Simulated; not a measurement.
# WS2 (2H monolayer): band edges against the vacuum level, part 2 of 2

Aim: where the band edges of WS2 (2H monolayer) lie below the vacuum, level by level.

Density functionals and G0W0, plane waves, PAW, Coulomb interaction cut off across the vacuum. Known limits of the many-body steps: not at the basis limit; no spin-orbit coupling.

So far. Step 5 (PBE0, 9×9×1 mesh): The gap stands +1.12 eV against PBE. Step 6 (G0W0@PBE, 100 bands, 12×12×1 mesh): The gap on the mesh goes from 1.81 eV to 2.65 eV, a correction of +0.84 eV. Between the two edge states, bare exchange in place of the xc potential would open the gap by 4.59 eV, and correlation takes back 3.76 eV.

**7. G0W0@PBE, 209 bands, 12×12×1 mesh**

Level of this step: G0W0 on PBE, plane waves, PAW.

Another rung: the empty bands reach about as high as the screening cutoff, so the two stay in balance.

Contents of input.yaml:

```yaml
crystal:
  lattice:
    - [3.1876840329, 0.0, 0.0]
    - [-1.5938420165, 2.7606153518, 0.0]
    - [0.0, 0.0, 29.5]
  atoms:
    - { symbol: W, position: [0.3333333333, 0.6666666667, 0.5] }
    - { symbol: S, position: [0.6666666667, 0.3333333333, 0.5532708694] }
    - { symbol: S, position: [0.6666666667, 0.3333333333, 0.4467291306] }
  periodic: [true, true, false]
kpoints:
  mp_grid: { grid: [12, 12, 1] }
hamiltonian:
  xc: pbe
scf:
  occupations: { method: fixed }
gw:
  n_empty_bands: 196
  ecut_chi: 48.0
  qp_bands: [v2, c2]
  qp_kpoints: band_edges
  screening: { model: contour_deformation }
```

The run is started by

```
$ dft run input.yaml --threads 3 --pin off --max-ram 64512MiB --backend cuda --events-out ev --progress --plain --runs-dir out --devices 1 --max-vram 24GiB  # rebuilt from the run's record
```

Numbers of over 12 decimals in the logs are rounded to 6 here.

The log of the run:

```text
GPUs: using 1 of 1 available (devices: 1).
[...]
GPU FFT provider: cuFFT
GPU libraries: cuBLAS 13.8.2, cuFFT 12.4.0, cuSOLVER 12.3.4
Crystal: 3 atoms, lattice volume = 259.599 Å³
Basis set: ecut = 420 eV, 5127 PW (Γ)
Bands: 17, of which v1, the nominal top of the filled ones, is band 13 counted from 1 (12 counted from 0)
Symmetry: 12 space group operations
[...]
k-points: 19 of 144 (time reversal used)
[...]
1    15     -2.9451   -13.6247    -3.7179   -18.2680  0.7465    -1.9956    -2.0198  root
[...]
18    12     -8.0797   -19.8196     2.9789   -16.6182  0.7076    -8.3039    -8.3022  root
    18    13     -5.7190   -18.7799     0.6325   -18.1780  0.7463    -5.6884    -5.6883  root
    18    14     -3.9095   -15.8481    -3.1382   -19.8382  0.7476    -3.0412    -3.0577  root
    18    15     -2.3811   -12.1772    -4.0398   -17.0795  0.7426    -1.4951    -1.5185  root
[key lines of the parts left out:]
SCF converged after 7 iterations
Free energy (F): -12191.436960 eV
Fermi energy:    -5.718958 eV
```

Elapsed: 32 s, on 1 × NVIDIA H100 80GB HBM3 (shared by 3 runs) with 3 threads of AMD EPYC 7R13 (Zen 3), shared host; peak memory 1.6 GiB.

Numbers from this step:

```
bands summed                                 : 209
plane waves in the screening matrix          : 183
G0W0 gap on the mesh                         : 2.631 eV
k of the valence top                         : 0.3333, 0.3333, 0
k of the conduction bottom                   : 0.3333, 0.3333, 0
starting gap on the mesh                     : 1.809 eV
least direct G0W0 gap on the computed points : 2.631 eV
```

Against the run with 12×12×1 mesh, 87 empty bands, screening to 28 eV, the gap moves by −0.015 eV.

**8. G0W0@PBE, 434 bands, 12×12×1 mesh**

input.yaml: that of step 7 with these lines changed.

```diff
@@ -16,5 +16,6 @@
   occupations: { method: fixed }
+  convergence: { dr2_threshold: 1.0e-10 }
 gw:
-  n_empty_bands: 196
-  ecut_chi: 48.0
+  n_empty_bands: 421
+  ecut_chi: 80.0
   qp_bands: [v2, c2]
```

The log of the run:

```text
GPUs: using 1 of 1 available (devices: 1).
[...]
GPU FFT provider: cuFFT
GPU libraries: cuBLAS 13.8.2, cuFFT 12.4.0, cuSOLVER 12.3.4
Crystal: 3 atoms, lattice volume = 259.599 Å³
Basis set: ecut = 420 eV, 5127 PW (Γ)
Bands: 17, of which v1, the nominal top of the filled ones, is band 13 counted from 1 (12 counted from 0)
Symmetry: 12 space group operations
[...]
k-points: 19 of 144 (time reversal used)
[...]
1    15     -2.9453   -13.6247    -3.9635   -18.2679  0.7413    -2.2535    -2.2656  root
[...]
18    12     -8.0798   -19.8196     2.7462   -16.6182  0.7036    -8.5431    -8.5349  root
    18    13     -5.7191   -18.7800     0.3800   -18.1781  0.7414    -5.9419    -5.9411  root
    18    14     -3.9097   -15.8481    -3.4096   -19.8382  0.7416    -3.3224    -3.3293  root
    18    15     -2.3813   -12.1772    -4.2456   -17.0795  0.7383    -1.7117    -1.7246  root
[key lines of the parts left out:]
SCF converged after 9 iterations
Free energy (F): -12191.436960 eV
Fermi energy:    -5.719137 eV
```

Run time: 1.8 min. Hardware: 1 × NVIDIA H100 80GB HBM3 (shared by 3 runs) with 3 threads; peak memory 2.6 GiB; 2.8 min of CPU time.

This step gave:

```
bands summed                                 : 434
plane waves in the screening matrix          : 421
G0W0 gap on the mesh                         : 2.612 eV
k of the valence top                         : 0.3333, 0.3333, 0
k of the conduction bottom                   : 0.3333, 0.3333, 0
starting gap on the mesh                     : 1.809 eV
least direct G0W0 gap on the computed points : 2.612 eV
```

Against the run with 12×12×1 mesh, 196 empty bands, screening to 48 eV, the gap moves by −0.019 eV.

**9. G0W0@PBE, 787 bands, 12×12×1 mesh**

input.yaml: that of step 8 with these lines changed.

```diff
@@ -16,6 +16,5 @@
   occupations: { method: fixed }
-  convergence: { dr2_threshold: 1.0e-10 }
 gw:
-  n_empty_bands: 421
-  ecut_chi: 80.0
+  n_empty_bands: 774
+  ecut_chi: 120.0
   qp_bands: [v2, c2]
```

The log of the run:

```text
GPUs: using 1 of 1 available (devices: 1).
[...]
GPU FFT provider: cuFFT
GPU libraries: cuBLAS 13.8.2, cuFFT 12.4.0, cuSOLVER 12.3.4
Crystal: 3 atoms, lattice volume = 259.599 Å³
Basis set: ecut = 420 eV, 5127 PW (Γ)
Bands: 17, of which v1, the nominal top of the filled ones, is band 13 counted from 1 (12 counted from 0)
Symmetry: 12 space group operations
[...]
k-points: 19 of 144 (time reversal used)
[...]
1    15     -2.9451   -13.6247    -4.1279   -18.2680  0.7396    -2.4232    -2.4297  root
[...]
18    12     -8.0797   -19.8196     2.5637   -16.6182  0.7023    -8.7338    -8.7174  root
    18    13     -5.7190   -18.7799     0.2094   -18.1780  0.7394    -6.1141    -6.1114  root
    18    14     -3.9095   -15.8481    -3.5724   -19.8382  0.7388    -3.4885    -3.4919  root
    18    15     -2.3811   -12.1772    -4.3817   -17.0795  0.7370    -1.8528    -1.8605  root
[key lines of the parts left out:]
SCF converged after 7 iterations
Free energy (F): -12191.436960 eV
Fermi energy:    -5.718958 eV
```

Wall time 2.2 min (1 × NVIDIA H100 80GB HBM3 (shared by 3 runs) with 3 threads); peak memory 4.7 GiB.

This step gave:

* bands summed: 787
* plane waves in the screening matrix: 755
* G0W0 gap on the mesh: 2.620 eV
* k of the valence top: 0.3333, 0.3333, 0
* k of the conduction bottom: 0.3333, 0.3333, 0
* starting gap on the mesh: 1.809 eV
* least direct G0W0 gap on the computed points: 2.620 eV

Against the run with 12×12×1 mesh, 421 empty bands, screening to 80 eV, the gap moves by +0.008 eV.

**10. Edges on one scale**

Energies in eV below the vacuum level of the top face. Times are wall times on 1 × NVIDIA H100 80GB HBM3 (shared by 3 runs) with 3 threads of AMD EPYC 7R13 (Zen 3), shared host, good to a factor of about two.

| level | mesh | ionisation potential | electron affinity | difference | time |
| --- | --- | --- | --- | --- | --- |
| PBE | 9×9×1 | 5.72 | 3.91 | 1.81 | 17 s |
| r2SCAN | 9×9×1 | 5.93 | 4.00 | 1.93 | 5.3 s |
| HSE06 | 9×9×1 | 6.12 | 3.84 | 2.29 | 14 s |
| PBE0 | 9×9×1 | 6.45 | 3.53 | 2.93 | 14 s |
| G0W0@PBE, 100 bands | 12×12×1 | 5.37 | 2.72 | 2.65 | 39 s |
| G0W0@PBE, 209 bands | 12×12×1 | 5.69 | 3.06 | 2.63 | 32 s |
| G0W0@PBE, 434 bands | 12×12×1 | 5.94 | 3.33 | 2.61 | 1.8 min |
| G0W0@PBE, 787 bands | 12×12×1 | 6.11 | 3.49 | 2.62 | 2.2 min |

**11. What came out**

| Quantity | Value |
| --- | --- |
| PBE | IP 5.72 eV, EA 3.91 eV |
| r2SCAN | IP 5.93 eV, EA 4.00 eV |
| HSE06 | IP 6.12 eV, EA 3.84 eV |
| PBE0 | IP 6.45 eV, EA 3.53 eV |
| G0W0@PBE, 787 bands (short of the band limit) | IP 6.11 eV, EA 3.49 eV |
| estimated G0W0 limit | IP 6.32 eV, EA 3.69 eV |
| known limits | not at the basis limit; no spin-orbit coupling |

From 100 to 787 bands the ionisation potential grows by +0.75 eV while the gap changes by −0.03 eV. A line in one over the bands estimates limits of 6.32 eV and 3.69 eV; the pair below gives 6.18 eV for the first, so the estimate is still climbing and is likely low. Against PBE, G0W0 at that limit moves the valence edge by −0.60 eV and the conduction edge by +0.22 eV. Absolute G0W0 levels, the valence edge above all, usually converge more slowly with bands than the gap, and all values hold for this one mesh. The many-body steps are scalar-relativistic: spin-orbit coupling is not in them.

[Paths, hosts, dates, memory and timing lines, banners, echoed tables and standing remarks are left out of the program output.]

[Logs are printed without paths, hosts, clocks, repeated set-up lines and the standing remarks that a program may print on its own settings, such as how far it seeks lower states.]

[Runs of the session that timed out or met a known fault of the program may be left out.]

[Cells called generated may have been cut or substituted from an entry of the Crystallography Open Database or the Materials Project.]

[Hosts, paths, dates, database ids (printed as entryN), source tags and the programs' standing remarks are cut or masked in the printed files.]
